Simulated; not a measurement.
Entries from a set of simulations; values are calculated unless marked as measured.

Sc2NF2 monolayer: phonons and vibrational spectra. The cell holds 5 atoms: 1 N, 2 Sc and 2 F. Cell: a = 3.197 Å, b = 3.197 Å, c = 33.200 Å, α = 90.0°, β = 90.0°, γ = 120.0°. Vacuum lies along c. The calculation used DFT PBE, scalar-relativistic, plane waves, PAW; PAW set soft_1, with cutoff 420 eV, 12×12×1 k-mesh, 6×6×1 q-mesh, Methfessel-Paxton occupations, smearing width 0.2 eV, PAW set soft 1 in one of its runs. The space group after relaxation (within 0.01 Å) is P-3m1. The area per atom is 1.77 Å², the electronic character is no gap on this mesh and the highest optical mode at the zone centre (no LO-TO term) is 547 cm⁻¹. The lowest optical zone-centre mode is 168 cm⁻¹, the lowest mode on the q mesh (acoustic modes at Γ apart) is 56.8 cm⁻¹ and the highest frequency on the path or at a solved wavevector is 547 cm⁻¹. The zero-point energy per atom is 57.2 meV. The heat capacity at 300 K is 20.6 J/(mol atoms K). The vibrational entropy at 300 K is 19.7 J/(mol atoms K). The imaginary modes on the 6×6×1 q mesh are none. It took 4 runs, 31 min in all on 4 threads of Arm Neoverse V1, shared host (the runs of this entry). The structure is a minimum as far as tested: no mode is imaginary at the 7 irreducible wavevectors of the 6×6×1 mesh, and the softest away from the acoustic zeros lies at 57 cm⁻¹. The optical modes at Γ span 168 to 547 cm⁻¹. Values taken over the cell's volume include its vacuum. The program's warnings: symmetry narrowed by fft grid. With no gap, or one that is small against the smearing, the frequencies hang on the k mesh and the smearing, most of all near Kohn anomalies. The phonon runs are without spin polarisation, although the cell has an odd electron count. In a sheet or slab the interpolated bending branch near Γ is rough, since the rotational sum rule isn't imposed. The starting cell was built on a prototype and not taken from a measurement. These are harmonic frequencies at zero temperature: anharmonic shifts, linewidths and thermal expansion are left out.

```xyz
5
Lattice="3.1966 0.0000 0.0000 -1.5983 2.7683 0.0000 0.0000 0.0000 33.2000" Properties=species:S:1:pos:R:3
N     0.0000    0.0000   10.0000
Sc    0.0000    1.8455   11.2235
Sc    1.5983    0.9228    8.7765
F     1.5983    0.9228   12.4166
F     0.0000    1.8455    7.5834
```

[Logs are printed without paths, hosts, clocks, repeated set-up lines and the standing remarks that a program may print on its own settings, such as how far it seeks lower states.]

[Hosts, paths, dates, database ids (printed as entryN), source tags and the programs' standing remarks are cut or masked in the printed files.]
